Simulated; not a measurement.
**A breaking trace: CN, between Au (111) faces with pyramids**

Aim: conductance and force as the electrodes are drawn apart.

Program: an electronic-structure code. Level of theory: DFT PBE, plane waves, PAW; relaxation of a junction, electrodes held but for their tips, in the first sound run; inputs show where later runs differ. Results are calculated unless marked as measured.

### 1. Starting point

The cell holds 64 atoms: 62 Au, 1 C and 1 N. Its edges and angles: a = 8.825 Å, b = 8.825 Å, c = 26.524 Å, α = 90.0°, β = 90.0°, γ = 60.0°. Electrodes: Au (111) 3x3 face with a four-atom pyramid; the apex atoms were set 5.244 Å apart. Regions: lower lead, 31 atoms (31 Au); bridge, 2 atoms (1 C and 1 N); upper lead, 31 atoms (31 Au). The structure is stacked along c, and the current runs across the ab planes.

### 2. Relaxing the junction, displacement 0 Å

The bridge and the electrodes' tips relax, while 54 atoms stay at the lead's spacing, so that the ends still repeat as a lead.

The input, input.yaml:

```yaml
crystal:
  lattice:
    - [8.8246926292, 0.0, 0.0]
    - [4.4123463146, 7.6424079975, 0.0]
    - [0.0, 0.0, 26.5240452817]
  atoms:
    - { symbol: Au, position: [0.722222222, 0.722222222, 0.0] }
    - { symbol: Au, position: [0.722222222, 0.055555556, 0.0] }
    - { symbol: Au, position: [0.722222222, 0.388888889, 0.0] }
    - { symbol: Au, position: [0.055555556, 0.722222222, 0.0] }
    - { symbol: Au, position: [0.055555556, 0.055555556, 0.0] }
    - { symbol: Au, position: [0.055555556, 0.388888889, 0.0] }
    - { symbol: Au, position: [0.388888889, 0.722222222, 0.0] }
    - { symbol: Au, position: [0.388888889, 0.055555556, 0.0] }
    - { symbol: Au, position: [0.388888889, 0.388888889, 0.0] }
    - { symbol: Au, position: [0.833333333, 0.833333333, 0.090550936] }
    - { symbol: Au, position: [0.833333333, 0.166666667, 0.090550936] }
    - { symbol: Au, position: [0.833333333, 0.5, 0.090550936] }
    - { symbol: Au, position: [0.166666667, 0.833333333, 0.090550936] }
    - { symbol: Au, position: [0.166666667, 0.166666667, 0.090550936] }
    - { symbol: Au, position: [0.166666667, 0.5, 0.090550936] }
    - { symbol: Au, position: [0.5, 0.833333333, 0.090550936] }
    - { symbol: Au, position: [0.5, 0.166666667, 0.090550936] }
    - { symbol: Au, position: [0.5, 0.5, 0.090550936] }
    - { symbol: Au, position: [0.944444444, 0.944444444, 0.181101871] }
    - { symbol: Au, position: [0.944444444, 0.277777778, 0.181101871] }
    - { symbol: Au, position: [0.944444444, 0.611111111, 0.181101871] }
    - { symbol: Au, position: [0.277777778, 0.944444444, 0.181101871] }
    - { symbol: Au, position: [0.277777778, 0.277777778, 0.181101871] }
    - { symbol: Au, position: [0.277777778, 0.611111111, 0.181101871] }
    - { symbol: Au, position: [0.611111111, 0.944444444, 0.181101871] }
    - { symbol: Au, position: [0.611111111, 0.277777778, 0.181101871] }
    - { symbol: Au, position: [0.611111111, 0.611111111, 0.181101871] }
    - { symbol: Au, position: [0.388888889, 0.388888889, 0.271652807] }
    - { symbol: Au, position: [0.722222222, 0.388888889, 0.271652807] }
    - { symbol: Au, position: [0.388888889, 0.722222222, 0.271652807] }
    - { symbol: Au, position: [0.5, 0.5, 0.355865177] }
    - { symbol: C, position: [0.5, 0.5, 0.433394829], spin: 0.4 }
    - { symbol: "N", position: [0.5, 0.5, 0.477882764], spin: 0.4 }
    - { symbol: Au, position: [0.5, 0.5, 0.553583887] }
    - { symbol: Au, position: [0.611111111, 0.611111111, 0.637796257] }
    - { symbol: Au, position: [0.277777778, 0.611111111, 0.637796257] }
    - { symbol: Au, position: [0.611111111, 0.277777778, 0.637796257] }
    - { symbol: Au, position: [0.388888889, 0.388888889, 0.728347193] }
    - { symbol: Au, position: [0.388888889, 0.722222222, 0.728347193] }
    - { symbol: Au, position: [0.388888889, 0.055555556, 0.728347193] }
    - { symbol: Au, position: [0.722222222, 0.388888889, 0.728347193] }
    - { symbol: Au, position: [0.722222222, 0.722222222, 0.728347193] }
    - { symbol: Au, position: [0.722222222, 0.055555556, 0.728347193] }
    - { symbol: Au, position: [0.055555556, 0.388888889, 0.728347193] }
    - { symbol: Au, position: [0.055555556, 0.722222222, 0.728347193] }
    - { symbol: Au, position: [0.055555556, 0.055555556, 0.728347193] }
    - { symbol: Au, position: [0.5, 0.5, 0.818898129] }
    - { symbol: Au, position: [0.5, 0.833333333, 0.818898129] }
    - { symbol: Au, position: [0.5, 0.166666667, 0.818898129] }
    - { symbol: Au, position: [0.833333333, 0.5, 0.818898129] }
    - { symbol: Au, position: [0.833333333, 0.833333333, 0.818898129] }
    - { symbol: Au, position: [0.833333333, 0.166666667, 0.818898129] }
    - { symbol: Au, position: [0.166666667, 0.5, 0.818898129] }
    - { symbol: Au, position: [0.166666667, 0.833333333, 0.818898129] }
    - { symbol: Au, position: [0.166666667, 0.166666667, 0.818898129] }
    - { symbol: Au, position: [0.611111111, 0.611111111, 0.909449064] }
    - { symbol: Au, position: [0.611111111, 0.944444444, 0.909449064] }
    - { symbol: Au, position: [0.611111111, 0.277777778, 0.909449064] }
    - { symbol: Au, position: [0.944444444, 0.611111111, 0.909449064] }
    - { symbol: Au, position: [0.944444444, 0.944444444, 0.909449064] }
    - { symbol: Au, position: [0.944444444, 0.277777778, 0.909449064] }
    - { symbol: Au, position: [0.277777778, 0.611111111, 0.909449064] }
    - { symbol: Au, position: [0.277777778, 0.944444444, 0.909449064] }
    - { symbol: Au, position: [0.277777778, 0.277777778, 0.909449064] }
magnetization:
  spin_polarized: true
kpoints:
  mp_grid: { grid: [2, 2, 1] }
scf:
  occupations: { method: fermi_dirac, width: 0.1 }
hamiltonian:
  xc: pbe
relax:
  constraints:
    - { sites: [0, 1, 2, 3, 4, 5, 6, 7, 8, 9, 10, 11, 12, 13, 14, 15, 16, 17, 18, 19, 20, 21, 22, 23, 24, 25, 26, 37, 38, 39, 40, 41, 42, 43, 44, 45, 46, 47, 48, 49, 50, 51, 52, 53, 54, 55, 56, 57, 58, 59, 60, 61, 62, 63] }
  f_tol: 0.05
  max_steps: 45
```

Launch:

```
$ dft run input.yaml --threads 16 --pin off --max-ram 61440MiB --backend cuda --events-out ev --progress --plain --runs-dir out --max-vram 78GiB
```

Numbers of over 12 decimals in the logs are rounded to 6 here.

Log:

```text
Engine: dft, aarch64-unknown-linux-gnu
Pseudopotentials: kind: paw
Pseudopotential: Au, paw, valence charge 19, recommended cutoff 420 eV (normal), Au.paw
Pseudopotential: C, paw, valence charge 4, recommended cutoff 420 eV (normal), C.paw
Pseudopotential: N, paw, valence charge 5, recommended cutoff 420 eV (normal), N.paw
Functional definition: PBE
  parameter kappa = 0.804
  parameter beta = 0.066725
  exchange = pbe_x(kappa = kappa, mu = beta*pi^2/3)
  correlation = pbe_c(beta = beta)
[...]
Crystal: 64 atoms, lattice volume = 1788.832 Å³
Basis set: ecut = 420 eV, 35015 PW (Γ), exchange–correlation on 120×120×360 points (8 copies of the dense FFT grid, shifted against one another)
Bands: 713, of which v1, the nominal top of the filled ones, is band 594 counted from 1 (593 counted from 0)
Symmetry: 6 space group operations
Space group: P3m1 (ITA 156), of the structure as read, at distance tolerance 1.2e-4 Å
Magnetic group: BNS 156.49 (UNI 1279), of the structure as read, at distance tolerance 1.2e-4 Å
k-points: 2 of 4
Non-local potential: Au, projectors of the file, l = 0: 3, l = 1: 2, l = 2: 2, l = 3: 1
Non-local potential: C, projectors of the file, l = 0: 2, l = 1: 2, l = 2: 1
Non-local potential: N, projectors of the file, l = 0: 2, l = 1: 2, l = 2: 1
PAW form: soft (Blöchl's): semilocal exchange-correlation on the pseudo side does not see the compensation charge
PAW one-centre angular grid: Au, 590 points (default); XC on 64 Gauss nodes
PAW one-centre angular grid: C, 110 points (default); XC on 64 Gauss nodes
PAW one-centre angular grid: N, 110 points (default); XC on 64 Gauss nodes
Initial density: superposition of atomic densities (chi_scale 0.1, normalization cell, long waves kept (reshape's long-wave potential 0.64 eV rms))
Starting moments: Σ|m| = 0.8 μB on 2 of 64 sites
Initial wavefunctions: pseudopotential atomic-orbital guess
[...]
Functional: x = pbe(κ = 0.804, μ = 0.219515), c = pbe(β = 0.066725)
SCF iter   1: F=—  HF=-815897.233562 eV  |F-HF|=—  |Δ(HF+E_count)|=         —  Δρ=2.65e-2 (↑2.57e-2 ↓2.65e-2)  dr2=8.01e1  dr2_m=1.42e-1  M=0.033 μB ∫|m|=0.131 μB  β_m=0.30  ethr=3.10e-3  ⟨swp⟩=6.0  Hψ=10749  notcnv=0  defer=86
preconditioner: auto → none  [metal: Δε(μ)=0.067 eV  Ē_g=8.788 eV  σ=0.100 eV  W_gap=0.16  n_scr=512 (ndim 8)  ℏωp=23.1 eV  f_vac=0.329  D(μ)=29.90/eV (n_scr^D=176)  sad-step TF]
SCF iter   2: F=—  HF=-815887.450063 eV  |F-HF|=—  |Δ(HF+E_count)|=    9.78e0  Δρ=1.74e-2 (↑1.68e-2 ↓1.74e-2)  dr2=4.02e1  dr2_m=7.47e-2  M=0.021 μB ∫|m|=0.096 μB  β_m=0.30  ethr=3.10e-3  ⟨swp⟩=2.0  Hψ=3374  notcnv=0  defer=336
[...]
SCF iter  10: F=—  HF=-815881.154851 eV  |F-HF|=—  |Δ(HF+E_count)|=   2.24e-3  Δρ=6.37e-4 (↑6.34e-4 ↓6.37e-4)  dr2=2.47e-1  dr2_m=5.43e-4  M=0.003 μB ∫|m|=0.013 μB  β_m=0.30  ethr=3.67e-5  ⟨swp⟩=2.0  Hψ=3234  notcnv=0  defer=346
Mixer restart at iter 10: flushing history
spin-set hold released at iteration 10 (site moments contracting): the magnetisation degrees of freedom join the quasi-Newton model from the next iteration; the mixer history was flushed
SCF iter  11: F=—  HF=-815881.541408 eV  |F-HF|=—  |Δ(HF+E_count)|=   3.87e-1  Δρ=2.54e-3 (↑2.54e-3 ↓2.54e-3)  dr2=1.79e1  dr2_m=2.94e-4  M=0.002 μB ∫|m|=0.012 μB  β_m=0.05  ethr=2.08e-5  ⟨swp⟩=2.0  Hψ=4014  notcnv=0  defer=346  recentre
[...]
SCF iter  21: F=-815881.149367 eV  HF=-815881.149372 eV  |F-HF|=5.42e-6  |Δ(HF+E_count)|=   9.61e-6  Δρ=9.72e-6 (↑8.92e-6 ↓9.72e-6)  dr2=6.55e-6  dr2_m=6.74e-7  M=0.000 μB ∫|m|=0.001 μB  ethr=5.27e-9  ⟨swp⟩=2.0  Hψ=7161  notcnv=0
[...]
SCF 1 converged in 21 iterations: F = -815881.149367 eV  dr2 = 6.55e-6
[...]
SCF 2 converged in 11 iterations: F = -815881.377174 eV  dr2 = 5.77e-5
[...]
SCF 3 converged in 14 iterations: F = -815881.513148 eV  dr2 = 2.30e-5
[...]
SCF 4 converged in 14 iterations: F = -815881.523654 eV  dr2 = 1.15e-6
[...]
SCF 5 converged in 14 iterations: F = -815881.523187 eV  dr2 = 2.64e-8
[...]
SCF 6 converged in 15 iterations: F = -815881.524427 eV  dr2 = 6.77e-9
[...]
SCF converged after 15 iterations
[...]
F+E_penalty+E_count = -815881.52442743 eV   max|allowed force component| = 2.732e-2 eV/Å
  atoms:
    - { symbol: Au, position: [0.722222, 0.722222222, 0.0] }
    - { symbol: Au, position: [0.722222222, 0.055556, 0.0] }
    - { symbol: Au, position: [0.722222, 0.388889, 0.0] }
    - { symbol: Au, position: [0.055556, 0.722222222, 0.0] }
    - { symbol: Au, position: [0.055556, 0.055556, 0.0] }
    - { symbol: Au, position: [0.055556, 0.388889, 0.0] }
    - { symbol: Au, position: [0.388889, 0.722222222, 0.0] }
    - { symbol: Au, position: [0.388889, 0.055556, 0.0] }
    - { symbol: Au, position: [0.388888889, 0.388889, 0.0] }
    - { symbol: Au, position: [0.833333, 0.833333, 0.090550936] }
    - { symbol: Au, position: [0.833333333, 0.166667, 0.090550936] }
    - { symbol: Au, position: [0.833333, 0.500000, 0.090550936] }
    - { symbol: Au, position: [0.166666667, 0.833333, 0.090550936] }
    - { symbol: Au, position: [0.166667, 0.166667, 0.090550936] }
    - { symbol: Au, position: [0.166667, 0.500000, 0.090550936] }
    - { symbol: Au, position: [0.5, 0.833333, 0.090550936] }
    - { symbol: Au, position: [0.5, 0.166667, 0.090550936] }
    - { symbol: Au, position: [0.5, 0.500000, 0.090550936] }
    - { symbol: Au, position: [0.944444, 0.944444, 0.181101871] }
    - { symbol: Au, position: [0.944444, 0.277777778, 0.181101871] }
    - { symbol: Au, position: [0.944444, 0.611111, 0.181101871] }
    - { symbol: Au, position: [0.277778, 0.944444, 0.181101871] }
    - { symbol: Au, position: [0.277778, 0.277777778, 0.181101871] }
    - { symbol: Au, position: [0.277777778, 0.611111, 0.181101871] }
    - { symbol: Au, position: [0.611111, 0.944444, 0.181101871] }
    - { symbol: Au, position: [0.611111, 0.277777778, 0.181101871] }
    - { symbol: Au, position: [0.611111, 0.611111, 0.181101871] }
    - { symbol: Au, position: [0.392253, 0.392253, 0.266887] }
    - { symbol: Au, position: [0.715495, 0.392253, 0.266887] }
    - { symbol: Au, position: [0.392253, 0.715495, 0.266887] }
    - { symbol: Au, position: [0.5, 0.500000, 0.354684] }
    - { symbol: C, position: [0.5, 0.500000, 0.431679] }
    - { symbol: N, position: [0.5, 0.500000, 0.475979] }
    - { symbol: Au, position: [0.5, 0.500000, 0.557018] }
    - { symbol: Au, position: [0.608275, 0.608275, 0.642734] }
    - { symbol: Au, position: [0.283450, 0.608275, 0.642734] }
    - { symbol: Au, position: [0.608275, 0.283450, 0.642734] }
    - { symbol: Au, position: [0.388888889, 0.388889, 0.728347193] }
    - { symbol: Au, position: [0.388889, 0.722222222, 0.728347193] }
    - { symbol: Au, position: [0.388889, 0.055556, 0.728347193] }
    - { symbol: Au, position: [0.722222, 0.388889, 0.728347193] }
    - { symbol: Au, position: [0.722222, 0.722222222, 0.728347193] }
[...]
- { symbol: Au, position: [0.166667, 0.500000, 0.818898129] }
    - { symbol: Au, position: [0.166666667, 0.833333, 0.818898129] }
    - { symbol: Au, position: [0.166667, 0.166667, 0.818898129] }
    - { symbol: Au, position: [0.611111, 0.611111, 0.909449064] }
    - { symbol: Au, position: [0.611111, 0.944444, 0.909449064] }
    - { symbol: Au, position: [0.611111, 0.277777778, 0.909449064] }
    - { symbol: Au, position: [0.944444, 0.611111, 0.909449064] }
    - { symbol: Au, position: [0.944444, 0.944444, 0.909449064] }
    - { symbol: Au, position: [0.944444, 0.277777778, 0.909449064] }
    - { symbol: Au, position: [0.277777778, 0.611111, 0.909449064] }
    - { symbol: Au, position: [0.277778, 0.944444, 0.909449064] }
    - { symbol: Au, position: [0.277778, 0.277777778, 0.909449064] }
```

The job ended after 14 s (1 × NVIDIA GB200 with 16 threads of Arm Neoverse V2, shared host; peak memory 1.8 GiB).

Step by step:

```csv
step,energy less that of the first step (eV),largest force component (eV/Å)
1,0.0000,1.4095
2,-0.2278,0.6784
3,-0.3638,0.3776
4,-0.3743,0.1409
5,-0.3738,0.4986
6,-0.3751,0.0273
```

Relaxation step 5 was tried and not accepted.

The run keeps the 6 symmetry operations that it works with, so distortions that break them were not tested.

The atoms that moved most (Å):

```csv
atom,dx,dy,dz,length
Au37,0.000,0.043,0.131,0.138
Au36,0.038,-0.022,0.131,0.138
Au35,-0.038,-0.022,0.131,0.138
Au28,0.045,0.026,-0.126,0.136
Au30,0.000,-0.051,-0.126,0.136
Au29,-0.045,0.026,-0.126,0.136
Au34,0.000,0.000,0.091,0.091
N33,0.000,0.000,-0.051,0.051
```

Numbers from this step:

* energy at zero smearing: -815881.0257 eV

The largest force component on a free atom ends at 0.027 eV/Å, under the limit of 0.05. The apex atoms end 5.37 Å apart, and their nearest bridge atoms lie at 2.04 Å (Au–C) and 2.15 Å (Au–N).

[end of part 1 of 5]

[Logs are printed without paths, hosts, clocks, repeated set-up lines and the standing remarks that a program may print on its own settings, such as how far it seeks lower states.]

[Hosts, paths, dates, database ids (printed as entryN), source tags and the programs' standing remarks are cut or masked in the printed files.]
